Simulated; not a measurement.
# InP monolayer: modes against biaxial strain in the plane of the sheet, part 2 of 3

Aim: how do the optical modes of InP monolayer shift and split under this strain?

DFT PBE, scalar-relativistic, plane waves, PAW; PAW set soft_1.

So far: The structure; Bringing the structure to rest.

### 3. Tight relaxation

Phonons need small forces and stress, so the relaxation is finished with tight tolerances on 9×9×1 k points.

Input file input.yaml:

```yaml
crystal:
  lattice:
    - [4.2220820333, 0.0, 0.0]
    - [-2.1110410166, 3.6564302977, 0.0]
    - [0.0, 0.0, 24.8]
  atoms:
    - { symbol: In, position: [0.3333333333, 0.6666666667, 0.4131257197] }
    - { symbol: P, position: [0.6666666667, 0.3333333333, 0.3933258932] }
  periodic: [true, true, false]
kpoints:
  mp_grid: { grid: [9, 9, 1] }
hamiltonian:
  xc: pbe
  pseudopotentials: { kind: paw, paw: { folder: soft_1 } }
scf:
  occupations: { method: fixed }
output:
  forces: true
  stress: true
  eigenvalues: true
  write_density: true
  write_potential: true
  elf: true
  volumetric_format: npy
relax:
  adjacent_minimum: "off"
  f_tol: 0.001
  max_steps: 60
  cell: { stress_2d_tol: 0.002 }
```

Started as:

```bash
dft run input.yaml --threads 4 --pin off --max-ram 16384MiB --backend cpu --events-out ev --progress --plain --runs-dir out
```

Numbers of over 12 decimals in the logs are rounded to 6 here.

The log of the run:

```text
[...]
Crystal: 2 atoms, lattice volume = 382.856 Å³
Basis set: ecut = 420 eV, 7445 PW (Γ), exchange–correlation on 60×60×360 points (8 copies of the dense FFT grid, shifted against one another)
Bands: 13, of which v1, the nominal top of the filled ones, is band 9 counted from 1 (8 counted from 0)
Symmetry: 6 space group operations
[...]
k-points: 12 of 81 (time reversal used)
[...]
° read free of the cell's end (the report's vacuum.weakly_bound_levels)
--- Relaxed structure (3 steps of the walk, 3 accepted, 1 SCFs on fresh bases) ---
[...]
cell:  # Å, volume = 382.9284 Å³
    - [4.222480, -2.8870225575283954e-11, 0]
    - [-2.111240, 3.656775, 0]
    - [0, 0, 24.8]
  atoms:
    - { symbol: In, position: [0.333333, 0.666667, 0.413123] }
    - { symbol: P, position: [0.666667, 0.333333, 0.393329] }
[key lines of the parts left out:]
SCF converged after 10 iterations
Free energy (F): -6353.205383 eV
Fermi energy:    -5.152549 eV
P = ½ c Tr σ = 0.0000 N/m
```

The job ended after 9 s (4 threads of Arm Neoverse V2, shared host; peak memory 0.59 GiB).

Little changed from the start: no atom moved by 0.005 Å and no cell edge by 0.1 %.

Numbers from this step:

```yaml
gap_on_the_k_mesh: 1.036 eV
area_per_atom: 7.72 Å²
```

Valence density in the ac plane at fractional y = 0.333, with atoms of P within 0.2 Å of it. It is the smooth field of the valence electrons, not physical close to the nuclei.

Values in e/Å³, 24 rows by 14 columns, each cell a mean:
```
0.00 0.00 0.00 0.00 0.00 0.00 0.00 0.00 0.00 0.00 0.00 0.00 0.00 0.00
0.00 0.00 0.00 0.00 0.00 0.00 0.00 0.00 0.00 0.00 0.00 0.00 0.00 0.00
0.00 0.00 0.00 0.00 0.00 0.00 0.00 0.00 0.00 0.00 0.00 0.00 0.00 0.00
0.00 0.00 0.00 0.00 0.00 0.00 0.00 0.00 0.00 0.00 0.00 0.00 0.00 0.00
0.00 0.00 0.00 0.00 0.00 0.00 0.00 0.00 0.00 0.00 0.00 0.00 0.00 0.00
0.00 0.00 0.00 0.00 0.00 0.00 0.00 0.00 0.00 0.00 0.00 0.00 0.00 0.00
0.00 0.00 0.00 0.00 0.00 0.00 0.00 0.00 0.00 0.00 0.00 0.00 0.00 0.00
0.00 0.00 0.00 0.00 0.00 0.00 0.00 0.00 0.00 0.00 0.00 0.00 0.00 0.00
0.00 0.00 0.00 0.00 0.00 0.00 0.00 0.00 0.00 0.00 0.00 0.00 0.00 0.00
0.00 0.00 0.00 0.00 0.00 0.00 0.00 0.00 0.00 0.00 0.00 0.00 0.00 0.00
0.00 0.00 0.00 0.00 0.00 0.00 0.00 0.00 0.00 0.00 0.00 0.00 0.00 0.00
0.00 0.00 0.00 0.00 0.00 0.00 0.00 0.00 0.00 0.00 0.00 0.00 0.00 0.00
0.02 0.02 0.02 0.02 0.02 0.02 0.03 0.03 0.03 0.04 0.03 0.03 0.03 0.03
0.14 0.14 0.15 0.14 0.14 0.17 0.22 0.31 0.37 0.38 0.38 0.33 0.24 0.18
0.20 0.16 0.15 0.15 0.18 0.28 0.46 0.65 0.51 0.32 0.43 0.64 0.53 0.33
0.05 0.04 0.03 0.03 0.05 0.08 0.14 0.25 0.34 0.38 0.36 0.28 0.17 0.10
0.01 0.00 0.00 0.00 0.00 0.01 0.01 0.02 0.02 0.02 0.02 0.02 0.01 0.01
0.00 0.00 0.00 0.00 0.00 0.00 0.00 0.00 0.00 0.00 0.00 0.00 0.00 0.00
0.00 0.00 0.00 0.00 0.00 0.00 0.00 0.00 0.00 0.00 0.00 0.00 0.00 0.00
0.00 0.00 0.00 0.00 0.00 0.00 0.00 0.00 0.00 0.00 0.00 0.00 0.00 0.00
0.00 0.00 0.00 0.00 0.00 0.00 0.00 0.00 0.00 0.00 0.00 0.00 0.00 0.00
0.00 0.00 0.00 0.00 0.00 0.00 0.00 0.00 0.00 0.00 0.00 0.00 0.00 0.00
0.00 0.00 0.00 0.00 0.00 0.00 0.00 0.00 0.00 0.00 0.00 0.00 0.00 0.00
0.00 0.00 0.00 0.00 0.00 0.00 0.00 0.00 0.00 0.00 0.00 0.00 0.00 0.00
```
Columns run along a (4.2 Å), rows up along c (24.8 Å). Atoms in or near the plane, at fractional coordinates: P at (0.67, 0.39).

Electrostatic potential energy in the ac plane at fractional y = 0.333, with atoms of P within 0.2 Å of it. With pseudopotentials it is smooth inside the atoms' cores, unlike the true potential.

Ten even steps from '0' (-9.8 eV) to '9' (0.5 eV), each cell a mean:
```
99999999999999
99999999999999
99999999999999
99999999999999
99999999999999
99999999999999
99999999999999
99999999999999
99999999999999
99999999999999
98888999999999
88888999999999
88778899999998
54345654323356
54345410000003
88888875434568
99999999999999
99999999999999
99999999999999
99999999999999
99999999999999
99999999999999
99999999999999
99999999999999
```
Columns run along a (4.2 Å; values clipped at the 3rd and 97th percentile), rows up along c (24.8 Å). Atoms in or near the plane, at fractional coordinates: P at (0.67, 0.39).

ELF in the ac plane at fractional y = 0.333, with atoms of P within 0.2 Å of it. It is the smooth field of the valence electrons, not physical close to the nuclei.

Ten even steps from '0' (0.00) to '9' (0.88), each cell a mean:
```
00000000000000
00000000000000
00000000000000
00000000000000
00000000000000
00000000000000
00000000000000
00000000000000
00000000000000
00000000000000
00000000000000
00000000111000
21112234444432
43223578878876
42224788412798
31012589999986
00000134566532
00000000010000
00000000000000
00000000000000
00000000000000
00000000000000
00000000000000
00000000000000
```
Columns run along a (4.2 Å), rows up along c (24.8 Å). Atoms in or near the plane, at fractional coordinates: P at (0.67, 0.39).

The largest force component left is 3.5e-4 meV/Å, within the tolerances set.

### 4. Zone-centre response at rest

Phonons follow from the second derivative of the energy, found here by linear response.

The modes at rest are the reference of the series.

input.yaml, the sections that differ from step 3:

```yaml
crystal:
  lattice:
    - [4.2224802749, 0.0, 0.0]
    - [-2.1112401374, 3.6567751851, 0.0]
    - [0.0, 0.0, 24.8]
  atoms:
    - { symbol: In, position: [0.3333333333, 0.6666666667, 0.4131227579] }
    - { symbol: P, position: [0.6666666667, 0.3333333333, 0.393328855] }
  periodic: [true, true, false]
output:
  eigenvalues: true
phonons:
  method: dfpt
# kpoints, hamiltonian, scf: as in step 3
# relax: removed
```

The log of the run:

```text
[...]
Crystal: 2 atoms, lattice volume = 382.928 Å³
Basis set: ecut = 420 eV, 7445 PW (Γ), exchange–correlation on 60×60×360 points (8 copies of the dense FFT grid, shifted against one another)
Bands: 13, of which v1, the nominal top of the filled ones, is band 9 counted from 1 (8 counted from 0)
Symmetry: 6 space group operations
k-points: 25 of 81 (irreducible under 2 space group operations, time reversal used)
[...]
SCF iter   1: F=—  HF=-6353.862518 eV  |F-HF|=—  |Δ(HF+E_count)|=         —  Δρ=1.58e-2  dr2=2.50e0  ethr=3.10e-3  ⟨swp⟩=7.4  Hψ=2285  notcnv=0  defer=50
[...]
SCF iter  12: F=-6353.205383 eV  HF=-6353.205383 eV  |F-HF|=9.09e-12  |Δ(HF+E_count)|=  8.91e-11  Δρ=4.95e-8  dr2=3.20e-11  ethr=1.00e-12  ⟨swp⟩=22.0  Hψ=3664  notcnv=0
SCF 1 converged in 12 iterations: F = -6353.205383 eV  dr2 = 3.20e-11
[...]
DFPT response loops at Γ: preconditioner auto → none (the input reference at scf.mixing.eps_inf says where Resta's filter doesn't serve); β = 0.50; Broyden in place of MSR1
SCF converged after 12 iterations
Free energy (F): -6353.205383 eV
[...]
Internal energy: -6353.205383 eV  (E = F + TS)
E sigma→0 (E₀):  -6353.205383 eV
Fermi energy:    -5.152551 eV
[...]
--- Band table (eV; the first three rows and the last of 25) ---
  k-point 0: bands = [... 5 lower, -15.2166, -7.0977, -5.3696, -5.3696, -4.1164, -1.6056, -0.2140, -0.2140]
  k-point 1: bands = [... 5 lower, -15.1134, -7.1756, -6.2158, -5.5687, -3.3023, -1.4916 (-1.4918°), -0.3899, -0.0766]
  k-point 2: bands = [... 5 lower, -14.8172, -8.1483, -6.3760, -5.9956, -2.7403, -1.5258 (-1.5257°), -0.1613, 0.2576]
  k-point 24: bands = [... 5 lower, -14.1606, -9.6532, -7.2688, -5.6880, -2.5705, -0.7013 (-0.7013°), -0.0001, 0.8652]
  ° read free of the cell's end (the report's vacuum.weakly_bound_levels)
--- Phonons (Γ-DFPT): 4 representative perturbations + reference, on 25 of 81 k-points (Σ response iterations 16) ---
  k mesh reduced under 2 symmetry operations, with k and −k counted as one. Each operation leaves every solved perturbation unchanged. A smaller set is not used because it would not reduce the number of displacements times k-points to solve
  ASR residual: 8.839e-5 → 0.000e0 eV/Å²; symmetrization residual: 1.067e-5 eV/Å²
  ASR residual per site (eV/Å²): 5.59e-6 8.84e-5
  Γ frequencies (cm⁻¹): 0.00 0.00 0.00 129.86 333.47 333.47
  non-analytic LO–TO correction: not included (Born effective charges unavailable; polar crystals: no LO–TO splitting at Γ)
```

Wall time 16 s (4 threads); peak memory 0.98 GiB; 59 s of CPU time.

In the SCF lines HF is the Harris–Foulkes energy and dr2 the Hartree energy of the density residual, in eV; the loop may stop once dr2 is under the threshold and the program's other checks hold. Hψ counts applications of the Hamiltonian.

This step gave:

```yaml
sum_rule_residual_before_enforcement: 8.84e-5 eV/Å²
point_group: 3m
highest_optical_mode_at_the_zone_centre_no_lo_to_term: 333.5 cm⁻¹
lowest_optical_zone_centre_mode: 129.9 cm⁻¹
```

Without the LO-TO term. Patterns of degenerate modes are one choice out of their space. The modes at Γ (shares of kinetic energy by element, %):

```tsv
mode	frequency (cm⁻¹)	symmetry	In %	P %
1	0.0	acoustic	79	21
2	0.0	acoustic	79	21
3	0.0	acoustic	79	21
4	129.9	A1	21	79
5	333.5	E	21	79
6	333.5	E	21	79
```

Displacements in mode 4 (129.9 cm⁻¹), the largest set to 1:
```
In1  0.00  0.00 -0.27
P2   0.00  0.00  1.00
```

Displacements in mode 5 (333.5 cm⁻¹), the largest set to 1:
```
In1  0.00 -0.27  0.00
P2   0.00  1.00  0.00
```

Before it was imposed, the acoustic sum rule was missed by 8.8e-5 eV/Å². Small misses are needed for a sound result but don't prove that mesh and cutoff are converged. The lowest optical mode is real, 130 cm⁻¹.

### 5. A member of the series: biaxial strain of +4 % in the plane of the sheet

The cell takes a biaxial strain of +4 % in the plane of the sheet. The cell is held, and the atoms relax in it.

input.yaml, the sections that differ from step 4:

```yaml
crystal:
  lattice:
    - [4.3913794859, 0.0, 0.0]
    - [-2.195689743, 3.8030461925, 0.0]
    - [0.0, 0.0, 24.8]
  atoms:
    - { symbol: In, position: [0.3333333333, 0.6666666667, 0.4114433791] }
    - { symbol: P, position: [0.6666666667, 0.3333333333, 0.3950082338] }
  periodic: [true, true, false]
scf:
  occupations: { method: gaussian, width: 0.02 }
output:
  forces: true
  stress: true
  eigenvalues: true
relax:
  adjacent_minimum: "off"
  f_tol: 0.001
  max_steps: 60
# kpoints, hamiltonian: as in step 4
# phonons: removed
```

The log of the run:

```text
[...]
° read free of the cell's end (the report's vacuum.weakly_bound_levels)
--- Relaxed structure (3 steps of the walk, 3 accepted, 0 SCFs on fresh bases) ---
  F+E_penalty+E_count = -6353.11119476 eV   max|allowed force component| = 2.603e-4 eV/Å
  cell:  # Å, volume = 414.1754 Å³
    - [4.391379, 2.886743315489626e-11, 0.0]
    - [-2.195690, 3.803046, 0.0]
    - [0.0, 0.0, 24.8]
  atoms:
    - { symbol: In, position: [0.333333, 0.666667, 0.411101] }
    - { symbol: P, position: [0.666667, 0.333333, 0.395351] }
[key lines of the parts left out:]
SCF converged after 6 iterations
Free energy (F): -6353.111195 eV
Fermi energy:    -5.026532 eV
P = ½ c Tr σ = -2.2426 N/m
```

Elapsed: 6.6 s, on 4 threads; peak memory 0.61 GiB; 24 s of CPU time.

The steps of the relaxation:

```tsv
step	energy less that of the first step (eV)	largest force component (eV/Å)
1	0.0000	0.0195
2	-0.0002	0.0054
3	-0.0002	0.0003
```

The run keeps the 6 symmetry operations that it works with, so distortions that break them were not tested.

The relaxed structure:

```xyz
2
Lattice="4.3914 0.0000 0.0000 -2.1957 3.8030 0.0000 0.0000 0.0000 24.8000" Properties=species:S:1:pos:R:3
In    0.0000    2.5354   10.1953
P     2.1957    1.2677    9.8047
```

This step gave:

- gap on the k-mesh: 0.1905 eV
- area per atom: 8.35 Å²

The largest force component left is 0.26 meV/Å.

### 6. Zone-centre modes of the member: biaxial strain of +4 % in the plane of the sheet

The zone-centre modes follow for biaxial strain of +4 % in the plane of the sheet.

input.yaml, the sections that differ from step 5:

```yaml
crystal:
  lattice:
    - [4.3913794859, 0.0, 0.0]
    - [-2.195689743, 3.8030461925, 0.0]
    - [0.0, 0.0, 24.8]
  atoms:
    - { symbol: In, position: [0.3333333333, 0.6666666667, 0.4111009482] }
    - { symbol: P, position: [0.6666666667, 0.3333333333, 0.3953506647] }
  periodic: [true, true, false]
output:
  eigenvalues: true
phonons:
  method: dfpt
# kpoints, hamiltonian, scf: as in step 5
# relax: removed
```

The log of the run:

```text
[...]
Crystal: 2 atoms, lattice volume = 414.175 Å³
Basis set: ecut = 420 eV, 8117 PW (Γ), exchange–correlation on 60×60×360 points (8 copies of the dense FFT grid, shifted against one another)
Bands: 13, of which v1, the nominal top of the filled ones, is band 9 counted from 1 (8 counted from 0)
Symmetry: 6 space group operations
k-points: 25 of 81 (irreducible under 2 space group operations, time reversal used)
[...]
SCF iter   1: F=—  HF=-6353.729494 eV  |F-HF|=—  |Δ(HF+E_count)|=         —  Δρ=1.49e-2  dr2=2.39e0  ethr=3.10e-3  ⟨swp⟩=11.6  Hψ=3267  notcnv=0
[...]
SCF iter  11: F=-6353.111195 eV  HF=-6353.111195 eV  |F-HF|=4.79e-10  |Δ(HF+E_count)|=   4.48e-9  Δρ=3.14e-8  dr2=2.61e-12  ethr=1.00e-12  ⟨swp⟩=10.3  Hψ=2789  notcnv=0
SCF 1 converged in 11 iterations: F = -6353.111195 eV  dr2 = 2.61e-12
[...]
SCF converged after 11 iterations
Free energy (F): -6353.111195 eV
[...]
Internal energy: -6353.111195 eV  (E = F + TS)
E sigma→0 (E₀):  -6353.111195 eV
Fermi energy:    -5.026528 eV
[...]
--- Band table (eV; the first three rows and the last of 25) ---
  k-point 0: bands = [... 5 lower, -14.9981, -6.8715, -5.6443, -5.6443, -4.9320, -1.4570, -0.5913, -0.5913]
  k-point 1: bands = [... 5 lower, -14.9099, -7.1772, -6.3050, -5.8128, -3.9984, -1.4078 (-1.4079°), -0.7335, -0.2281]
  k-point 2: bands = [... 5 lower, -14.6594, -8.3175, -6.2023, -6.1786, -3.2836, -1.5534 (-1.5533°), -0.4847, 0.0500]
  k-point 24: bands = [... 5 lower, -14.1227, -9.6895, -7.2581, -5.5783, -2.6505, -1.4095, -0.2935, 0.6910]
  ° read free of the cell's end (the report's vacuum.weakly_bound_levels)
[...]
ASR residual: 3.640e-5 → 0.000e0 eV/Å²; symmetrization residual: 1.540e-5 eV/Å²
  ASR residual per site (eV/Å²): 2.82e-5 3.64e-5
  Γ frequencies (cm⁻¹): 0.00 0.00 0.00 109.46 286.70 286.70
[...]
```

Wall time 18 s (4 threads); peak memory 1 GiB; 69 s of CPU time.

This step gave:

| Item | Value |
| --- | --- |
| sum-rule residual before enforcement | 3.64e-5 eV/Å² |
| highest optical mode at the zone centre (no LO-TO term) | 286.7 cm⁻¹ |
| lowest optical zone-centre mode | 109.5 cm⁻¹ |

Without the LO-TO term. Patterns of degenerate modes are one choice out of their space. The modes at Γ (shares of kinetic energy by element, %):

```tsv
mode	frequency (cm⁻¹)	symmetry	In %	P %
1	0.0	acoustic	79	21
2	0.0	acoustic	79	21
3	0.0	acoustic	79	21
4	109.5	A1	21	79
5	286.7	E	21	79
6	286.7	E	21	79
```

The lowest optical mode is real, 109 cm⁻¹, and the highest lies at 286.7 cm⁻¹.

(Continued in part 3 of 3.)

[Logs are printed without paths, hosts, clocks, repeated set-up lines and the standing remarks that a program may print on its own settings, such as how far it seeks lower states.]

[Hosts, paths, dates, database ids (printed as entryN), source tags and the programs' standing remarks are cut or masked in the printed files.]
